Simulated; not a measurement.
## Gap series from Al(100) / 3.5 Å vacuum / Al(100)

Aim: how fast does the conductance fall with the vacuum gap, starting from Al(100) / 3.5 Å vacuum / Al(100)?

Program: an electronic-structure code. Level of theory: plane-wave DFT, r2SCAN, PAW files; density and current solved under bias between two reservoirs (Landauer), atoms on ideal sites. Results are calculated unless marked as measured.

## Step 1: Set-up

The cell holds 24 atoms: 24 Al. Cell: a = 2.862 Å, b = 2.862 Å, c = 62.028 Å, α = 90.0°, β = 90.0°, γ = 90.0°. It derives from Al. Regions: left lead, 12 atoms (12 Al); right lead, 12 atoms (12 Al). Vacuum lies along c.

## Step 2: The sweep at 3.5 Å

The density is solved on a 7×7 mesh with one point along the slab's normal, since vacuum closes the cell; the transmission takes a finer 14×14 mesh, because tunnelling weighs small parts of the zone. The current is taken at 300 K, and the energy step of 0.036 eV resolves that Fermi function; the density is filled with the wider smearing of 0.1 eV, which the coarser mesh needs. The outer part of each lead acts as a reservoir.

i

File input.yaml:

```yaml
crystal:
  lattice:
    - [2.862347037, 0.0, 0.0]
    - [0.0, 2.862347037, 0.0]
    - [0.0, 0.0, 62.02767]
  atoms:
    - { symbol: Al, position: [0.0, 0.0, 0.1128528607] }
    - { symbol: Al, position: [0.5, 0.5, 0.1454832174] }
    - { symbol: Al, position: [0.0, 0.0, 0.1781135742] }
    - { symbol: Al, position: [0.5, 0.5, 0.2107439309] }
    - { symbol: Al, position: [0.0, 0.0, 0.2433742876] }
    - { symbol: Al, position: [0.5, 0.5, 0.2760046444] }
    - { symbol: Al, position: [0.0, 0.0, 0.3086350011] }
    - { symbol: Al, position: [0.5, 0.5, 0.3412653579] }
    - { symbol: Al, position: [0.0, 0.0, 0.3738957146] }
    - { symbol: Al, position: [0.5, 0.5, 0.4065260713] }
    - { symbol: Al, position: [0.0, 0.0, 0.4391564281] }
    - { symbol: Al, position: [0.5, 0.5, 0.4717867848] }
    - { symbol: Al, position: [0.5, 0.5, 0.5282132152] }
    - { symbol: Al, position: [0.0, 0.0, 0.5608435719] }
    - { symbol: Al, position: [0.5, 0.5, 0.5934739287] }
    - { symbol: Al, position: [0.0, 0.0, 0.6261042854] }
    - { symbol: Al, position: [0.5, 0.5, 0.6587346421] }
    - { symbol: Al, position: [0.0, 0.0, 0.6913649989] }
    - { symbol: Al, position: [0.5, 0.5, 0.7239953556] }
    - { symbol: Al, position: [0.0, 0.0, 0.7566257124] }
    - { symbol: Al, position: [0.5, 0.5, 0.7892560691] }
    - { symbol: Al, position: [0.0, 0.0, 0.8218864258] }
    - { symbol: Al, position: [0.5, 0.5, 0.8545167826] }
    - { symbol: Al, position: [0.0, 0.0, 0.8871471393] }
kpoints:
  mp_grid: { grid: [7, 7, 1] }
hamiltonian:
  xc: r2scan
scf:
  occupations: { method: fermi_dirac, width: 0.1 }
  max_iter: 80
output:
  current_voltage:
    leads: [[5, 7], [17, 19]]
    bias: [0.25, 0.5, 1.0]
    kmesh: [14, 14]
    de: 0.036
    electrode_ends: [11, 12]
  write_potential: true
  write_density: true
  volumetric_format: npy
  elf: true
```

Command:

```
dft run input.yaml --threads 8 --pin off --max-ram 14336MiB --backend cpu --events-out ev --progress --plain --runs-dir out
```

Numbers of over 12 decimals in the logs are rounded to 6 here.

The program printed:

```text
Engine: dft, aarch64-unknown-linux-gnu
Pseudopotentials: kind: paw
Pseudopotential: Al, paw, valence charge 3, recommended cutoff 500 eV (meta_gga), Al.paw
Functional definition: r2SCAN
  parameter k0 = 0.174
  parameter k1 = 0.065
  parameter a1 = 4.9479
  exchange = r2scan_x(k0 = k0, k1 = k1, a1 = a1)
  correlation = r2scan_c
Crystal: 24 atoms, lattice volume = 508.195 Å³
Basis set: ecut = 500 eV, 13019 PW (Γ), exchange–correlation on 96×96×1920 points (64 copies of the dense FFT grid, shifted against one another)
Bands: 60, of which v1, the nominal top of the filled ones, is band 36 counted from 1 (35 counted from 0)
Symmetry: 16 space group operations
Space group: P4/mmm (ITA 123), of the structure as read, at distance tolerance 8.0e-5 Å
k-points: 10 of 49
Non-local potential: Al, projectors of the file, l = 0: 2, l = 1: 2, l = 2: 1
PAW form: soft (Blöchl's): semilocal exchange-correlation on the pseudo side does not see the compensation charge
PAW frozen core: Al, regenerated for the run's functional (the file was generated under x = pbe(κ = 0.804, μ = 0.219515), c = pbe(β = 0.066725))
PAW one-centre angular grid: Al, 302 points (default); XC on 160 Gauss nodes
Initial density: superposition of atomic densities (neutral atoms: chi_scale 0, normalization atom), corrected by the library's trained network
Initial wavefunctions: pseudopotential atomic-orbital guess
Functional: x = r2scan, c = r2scan; τ floored in thin density (d = 2e-4 eV/Å³)
SCF iter   1: F=—  HF=-12968.129803 eV  |F-HF|=—  |Δ(HF+E_count)|=         —  Δρ=3.59e-3  dr2=1.68e0  dr2_τ=9.33e-2  ethr=1.77e-3  ⟨swp⟩=14.9  Hψ=4407  notcnv=0  defer=17
preconditioner: auto → LDOS  [metal: Δε(μ)=0.026 eV  Ē_g=7.275 eV  σ=0.100 eV  W_gap=0.07  n_scr=38 (ndim 8)  ℏωp=14.0 eV  f_vac=0.156  D(μ)=8.65/eV (n_scr^D=34)  β→1.0]
SCF iter   2: F=—  HF=-12968.267942 eV  |F-HF|=—  |Δ(HF+E_count)|=   1.38e-1  Δρ=1.00e-3  dr2=4.91e-3  dr2_τ=1.25e-4  ethr=1.77e-3  ⟨swp⟩=2.2  Hψ=824  notcnv=0  defer=56
SCF iter   3: F=—  HF=-12968.273142 eV  |F-HF|=—  |Δ(HF+E_count)|=   5.20e-3  Δρ=2.91e-4  dr2=8.02e-4  dr2_τ=1.99e-6  ethr=6.82e-6  ⟨swp⟩=3.0  Hψ=1120  notcnv=0  defer=67
SCF iter   4: F=—  HF=-12968.273204 eV  |F-HF|=—  |Δ(HF+E_count)|=   6.28e-5  Δρ=9.50e-5  dr2=1.85e-4  dr2_τ=5.71e-7  ethr=1.11e-6  ⟨swp⟩=2.4  Hψ=907  notcnv=0  defer=67
SCF iter   5: F=—  HF=-12968.273193 eV  |F-HF|=—  |Δ(HF+E_count)|=   1.14e-5  Δρ=1.97e-5  dr2=5.07e-6  dr2_τ=3.29e-8  ethr=2.57e-7  ⟨swp⟩=2.4  Hψ=875  notcnv=0  defer=67
SCF iter   6: F=—  HF=-12968.273197 eV  |F-HF|=—  |Δ(HF+E_count)|=   3.74e-6  Δρ=5.81e-6  dr2=2.13e-7  dr2_τ=1.46e-9  ethr=7.04e-9  ⟨swp⟩=2.6  Hψ=1020  notcnv=0  defer=67
SCF iter   7: F=-12968.273197 eV  HF=-12968.273197 eV  |F-HF|=7.90e-9  |Δ(HF+E_count)|=   2.28e-7  Δρ=1.64e-6  dr2=3.66e-8  dr2_τ=7.64e-11  ethr=1.39e-10  ⟨swp⟩=38.5  Hψ=3607  notcnv=0
SCF 1 converged in 7 iterations: F = -12968.273197 eV  dr2 = 3.66e-8
  greatest PAW one-centre occupation: 0.468 electrons in one spin orbital (limit 2), on the Al atom at site 23 (counted from 0), in its partial waves of l = 0
bias +0 V, iteration  1: dr2 1.16e-2 eV, mean Fermi level 5.3157 eV
bias +0 V, iteration  2: dr2 1.81e-4 eV, mean Fermi level 5.3111 eV
bias +0 V, iteration  3: dr2 3.12e-5 eV, mean Fermi level 5.3104 eV
bias +0 V, iteration  4: dr2 2.35e-6 eV, mean Fermi level 5.3101 eV
bias +0 V, iteration  5: dr2 9.76e-8 eV, mean Fermi level 5.3099 eV
bias +0.25 V, iteration  1: dr2 1.20e1 eV, mean Fermi level 5.3053 eV
bias +0.25 V, iteration  2: dr2 3.09e-1 eV, mean Fermi level 5.3088 eV
bias +0.25 V, iteration  3: dr2 6.31e-3 eV, mean Fermi level 5.3107 eV
bias +0.25 V, iteration  4: dr2 4.32e-5 eV, mean Fermi level 5.3104 eV
bias +0.25 V, iteration  5: dr2 7.17e-6 eV, mean Fermi level 5.3104 eV
bias +0.25 V, iteration  6: dr2 6.82e-7 eV, mean Fermi level 5.3104 eV
bias +0.25 V, iteration  7: dr2 1.06e-7 eV, mean Fermi level 5.3104 eV
bias +0.25 V, iteration  8: dr2 5.00e-9 eV, mean Fermi level 5.3104 eV
bias +0.5 V, iteration  1: dr2 1.18e1 eV, mean Fermi level 5.3049 eV
bias +0.5 V, iteration  2: dr2 4.01e-1 eV, mean Fermi level 5.3070 eV
bias +0.5 V, iteration  3: dr2 6.29e-3 eV, mean Fermi level 5.3127 eV
bias +0.5 V, iteration  4: dr2 4.32e-5 eV, mean Fermi level 5.3115 eV
bias +0.5 V, iteration  5: dr2 7.50e-6 eV, mean Fermi level 5.3119 eV
bias +0.5 V, iteration  6: dr2 1.01e-6 eV, mean Fermi level 5.3119 eV
bias +0.5 V, iteration  7: dr2 9.69e-8 eV, mean Fermi level 5.3119 eV
bias +1 V, iteration  1: dr2 4.69e1 eV, mean Fermi level 5.2940 eV
bias +1 V, iteration  2: dr2 1.70e0 eV, mean Fermi level 5.3003 eV
bias +1 V, iteration  3: dr2 3.52e-2 eV, mean Fermi level 5.3192 eV
bias +1 V, iteration  4: dr2 3.93e-3 eV, mean Fermi level 5.3147 eV
bias +1 V, iteration  5: dr2 1.92e-4 eV, mean Fermi level 5.3163 eV
bias +1 V, iteration  6: dr2 1.24e-5 eV, mean Fermi level 5.3166 eV
bias +1 V, iteration  7: dr2 3.02e-6 eV, mean Fermi level 5.3167 eV
bias +1 V, iteration  8: dr2 2.09e-7 eV, mean Fermi level 5.3168 eV
bias +1 V, iteration  9: dr2 1.63e-8 eV, mean Fermi level 5.3168 eV
transmission: 127 of 1188 steps passed
transmission: 243 of 1188 steps passed
[...]
transmission: 1188 of 1188 steps passed
WARN: The output density's exchange-correlation potential varies sharply where the density is thin. Do not read a vacuum level from v_tot or v_xc, or from such a field of the output density. On a cell that repeats whose density bears no net charge and no dipole along the vacuum's axis use v_es (v_loc + v_h of the components); under efield.dipole_correction with no amplitude use v_es + v_field, which holds any externa [...]
SCF converged after 7 iterations
Free energy (F): -12968.273197 eV
Harris-Foulkes:  -12968.273197 eV  (|F-HF|=7.90e-9)
Internal energy: -12967.995747 eV  (E = F + TS)
E sigma→0 (E₀):  -12968.134472 eV
Entropy (-TS):   -0.277450 eV (-11.560 meV/atom)
Fermi energy:    5.319519 eV
--- Per-component energies (eV) ---
  E_band       = 52.207036
  E_kinetic    = 539.544178
  E_local      = -19427.381349  (includes V_loc(G=0)·N_el)
  E_nonlocal   = 230.059533
  E_hartree    = 9749.039074
  E_xc         = -873.413607
  E_vxc        = -736.948173  (∫ρ·V_xc dr)
  E_paw        = -11352.887620  (= ΣΔE_a)
  E_vpaw       = -80.191577  (= ΣTr[D̂ρ^β])
  E_aug_tail   = -0.000019  (compensation charges beyond the density's cutoff)
  E_vtau       = 29.065726  (kinetic-family band-sum trace: ∫τ·v_τ [+ j·A + Jᵃ·Aᵃ] dr)
  E_ewald      = 8168.486656
  E_core_change = -1.442593  (= ΣΔE_core)
  E_smearing   = -0.277450  (= −TS)
  E_closure    = 0.000000  (closes the sum)
  Σ components = -12968.273197   (vs F -12968.273197, Δ=0.00e0)
--- Band table (eV; the first three rows and the last of 10) ---
  k-point 0: bands = [... 32 lower, 8.7867, 9.3044, 9.6026, 10.3381, 10.5165, 10.8193, 10.8198, 11.0125, ... 20 higher]
  k-point 1: bands = [... 32 lower, 7.2733, 7.3164, 7.3337, 7.4534, 7.8519, 7.8731, 7.9518, 8.3802, ... 20 higher]
  k-point 2: bands = [... 32 lower, 3.9836, 4.4852, 4.5059, 4.6689, 5.1061, 5.1427, 5.8265, 5.8974, ... 20 higher]
  k-point 9: bands = [... 32 lower, 4.4300, 4.4544, 4.6466, 4.7039, 5.1035, 5.1547, 5.2264, 5.3489, ... 20 higher]
--- Current–voltage curve ---
  leads      : [5, 7] from 7.00 to 29.26 and [17, 19] from 32.76 to 55.03 Å, reservoirs outside 21.17 and 40.86
  electrodes : end at 29.26 and 32.76 Å
  density    : 103 bands, filled at a thermal energy of 1.000e-1 eV; current at 300 K
  bias (V)   current (A)   every other point   every other energy   edges, levels   drop (V)   electrons moved   misfit (meV)   iterations
        +0      0.0000e0            0.0000e0             0.0000e0        0.0000e0     +0.000            0.00e0           68.9   5
     +0.25     8.4039e-6           1.0223e-5            8.4036e-6       2.9951e-8     +0.166           3.20e-3           72.0   8
      +0.5     1.5812e-5           1.8811e-5            1.5812e-5       1.1785e-8     +0.342           6.13e-3           74.1   7
        +1     2.9483e-5           3.3242e-5            2.9485e-5       3.5541e-9     +0.703           1.11e-2           82.8   9
  At 0 V the conductance is 3.4489e-5 S, 4.2095e14 S/m².
```

It took 3.2 min on 8 threads of Arm Neoverse V2, shared host; peak memory 5.2 GiB; 20 min of CPU time.

Numbers from this step:

```
free energy                               : -12968.2732 eV
energy at zero smearing                   : -12968.1345 eV
Fermi energy                              : 5.320 eV
conductance at 0 V                        : 4.21e14 S/m²
conductance at 0 V per cell               : 0.4451 G₀
current at 0.25 V                         : 8.40e-6 A
voltage drop at 0.25 V                    : 0.1662 V
current at 0.5 V                          : 1.58e-5 A
voltage drop at 0.5 V                     : 0.3418 V
current at 1 V                            : 2.95e-5 A
voltage drop at 1 V                       : 0.7027 V
cell area                                 : 8.193 Å²
I/V at the lowest positive bias, per cell : 0.4339 G₀
```

Cell area 8.193 Å². Table of current through one cell, I by bias:

```
bias (V)  current through one cell, I (μA)
   0.000                                 0
   0.250                              8.40
   0.500                              15.8
   1.000                              29.5
```

Curves for up to five of the biases; the window between the two Fermi levels is ±V/2. Table of transmission per spin, zone mean by energy, zero at the mean Fermi level; read off at these points:

```
energy (eV)    0 V  0.25 V  0.5 V    1 V
     -0.792      -       -      -  0.332
     -0.720      -       -      -  0.341
     -0.648      -       -      -  0.341
     -0.540      -       -  0.399  0.348
     -0.468      -       -  0.397  0.365
     -0.396      -   0.426  0.410  0.362
     -0.324      -   0.427  0.407  0.380
     -0.252  0.445   0.419  0.409  0.389
     -0.144  0.478   0.423  0.416  0.394
     -0.108  0.479   0.416  0.410  0.366
     -0.072  0.440   0.437  0.423  0.382
      0.000  0.441   0.438  0.424  0.385
      0.072  0.465   0.448  0.395  0.374
      0.144  0.447   0.395  0.393  0.384
      0.180  0.463   0.409  0.401  0.395
      0.252  0.423   0.406  0.396  0.388
      0.324      -   0.408  0.412  0.381
      0.396      -   0.441  0.403  0.384
      0.468      -       -  0.444  0.386
      0.540      -       -  0.448  0.396
      0.648      -       -      -  0.429
      0.720      -       -      -  0.447
      0.792      -       -      -  0.459
```

Table of open channels of the leads at 0 V, zone mean by energy, zero at the Fermi level:

```
energy (eV)  channels left  channels right
     -0.288           1.45            1.45
     -0.252           1.49            1.49
     -0.216           1.47            1.47
     -0.180           1.54            1.54
     -0.144           1.58            1.58
     -0.108           1.60            1.60
     -0.072           1.56            1.56
     -0.036           1.49            1.49
      0.000           1.52            1.52
      0.036           1.54            1.54
      0.072           1.57            1.57
      0.108           1.59            1.59
      0.144           1.59            1.59
      0.180           1.59            1.59
      0.216           1.51            1.51
      0.252           1.59            1.59
      0.288           1.55            1.55
```

Hartree potential energy less that at 0 V, planar mean against z:

```
z (Å)  0.25 V (eV)  0.5 V (eV)  1 V (eV)
  0.0     -0.00144    -0.00741   -0.0181
  2.5       0.0577       0.111     0.221
  5.0        0.113       0.223     0.448
  7.5        0.125       0.249     0.501
 10.0        0.120       0.239     0.480
 12.5        0.115       0.232     0.469
 15.0        0.107       0.214     0.434
 17.5       0.0943       0.192     0.391
 20.0       0.0891       0.184     0.374
 22.5       0.0845       0.177     0.362
 25.0       0.0822       0.171     0.352
 27.5       0.0723       0.143     0.279
 30.0       0.0561       0.105     0.191
 32.5      -0.0785      -0.162    -0.328
 35.0      -0.0761      -0.157    -0.326
 37.5      -0.0827      -0.167    -0.341
 40.0      -0.0745      -0.152    -0.316
 42.5      -0.0833      -0.168    -0.342
 45.0      -0.0976      -0.195    -0.396
 47.5       -0.112      -0.222    -0.447
 50.0       -0.119      -0.235    -0.467
 52.5       -0.121      -0.237    -0.469
 55.0       -0.124      -0.244    -0.482
 57.5       -0.105      -0.212    -0.433
 60.0      -0.0493      -0.103    -0.211
```

ELF in the ca plane at fractional y = 0.000, with atoms of Al within 0.2 Å of it. It is the smooth field of the valence electrons, not physical close to the nuclei.

Ten even steps from '0' (0.00) to '9' (0.80), each cell a mean:
```
64334651003653345510026543455111399852000000
75545674236765456752367655566534899742000000
77666777777776667777777766777889997531000000
77777777777777777777777777777899986420000000
77777777777777777777777777777899997421000000
76556776557766567765577665667767998631000000
65444662014654346620146544456311599752000000
54324540102543235401115533344123299863100000
```
Columns run along c (16.0 Å, from fractional 0.71 to 0.97 of the cell), rows up along a (2.9 Å). Atoms in or near the plane, at fractional coordinates: Al at (0.76, 0.00), Al at (0.82, 0.00), Al at (0.89, 0.00).

Electrostatic potential energy in the ca plane at fractional y = 0.000, with atoms of Al within 0.2 Å of it. With pseudopotentials it is smooth inside the atoms' cores, unlike the true potential.

Values in units of 1e0 eV, 5 rows by 16 columns, each cell a mean:
```
 4.6  6.4 -7.1 -8.9  3.9  6.6 -6.5 -8.9  3.1  6.9 -5.7 -8.7  2.2  9.1  9.5  9.6
 5.6  5.6  0.9 -2.4  5.5  5.6  1.5 -2.9  5.4  5.6  2.3 -3.1  6.5  9.3  9.5  9.6
 5.6  5.1  5.1  4.0  5.7  5.0  5.2  3.9  5.8  4.9  5.6  4.0  7.8  9.4  9.6  9.6
 5.4  5.9 -2.8 -7.1  5.1  6.0 -1.9 -7.7  4.8  6.1 -0.9 -8.1  5.3  9.2  9.5  9.6
 4.3  6.6 -7.0 -6.8  3.4  6.8 -6.7 -6.4  2.4  7.1 -6.2 -5.8  1.1  9.0  9.5  9.6
```
Columns run along c (16.0 Å, from fractional 0.71 to 0.97 of the cell; values clipped at the 3rd and 97th percentile), rows up along a (2.9 Å). Atoms in or near the plane, at fractional coordinates: Al at (0.76, 0.00), Al at (0.82, 0.00), Al at (0.89, 0.00).

Valence density in the ca plane at fractional y = 0.000, with atoms of Al within 0.2 Å of it. It is the smooth field of the valence electrons, not physical close to the nuclei.

Values in e/Å³, 5 rows by 16 columns, each cell a mean:
```
0.16 0.15 0.16 0.12 0.17 0.14 0.16 0.12 0.17 0.14 0.16 0.11 0.10 0.01 0.00 0.00
0.19 0.18 0.21 0.20 0.19 0.18 0.20 0.21 0.19 0.18 0.20 0.20 0.08 0.01 0.00 0.00
0.20 0.20 0.20 0.20 0.20 0.20 0.20 0.20 0.19 0.20 0.20 0.19 0.07 0.01 0.00 0.00
0.18 0.17 0.20 0.19 0.18 0.17 0.20 0.19 0.18 0.17 0.20 0.18 0.09 0.01 0.00 0.00
0.16 0.14 0.14 0.10 0.16 0.14 0.15 0.09 0.17 0.13 0.15 0.09 0.10 0.01 0.00 0.00
```
Columns run along c (16.0 Å, from fractional 0.71 to 0.97 of the cell), rows up along a (2.9 Å). Atoms in or near the plane, at fractional coordinates: Al at (0.76, 0.00), Al at (0.82, 0.00), Al at (0.89, 0.00).

I/V at 0.25 V is 0.4339 G0 per cell.

By hand: at 1 V the transmission averages 0.381 per spin between −V/2 and V/2, so I ≈ G0 T V = 7.748×10⁻⁵ S × 0.381 × 1 V = 3.0e-5 A, against 2.9e-5 A from the program's sum.

(Continued in part 2 of 2.)

[Logs are printed without paths, hosts, clocks, repeated set-up lines and the standing remarks that a program may print on its own settings, such as how far it seeks lower states.]

[Hosts, paths, dates, database ids (printed as entryN), source tags and the programs' standing remarks are cut or masked in the printed files.]
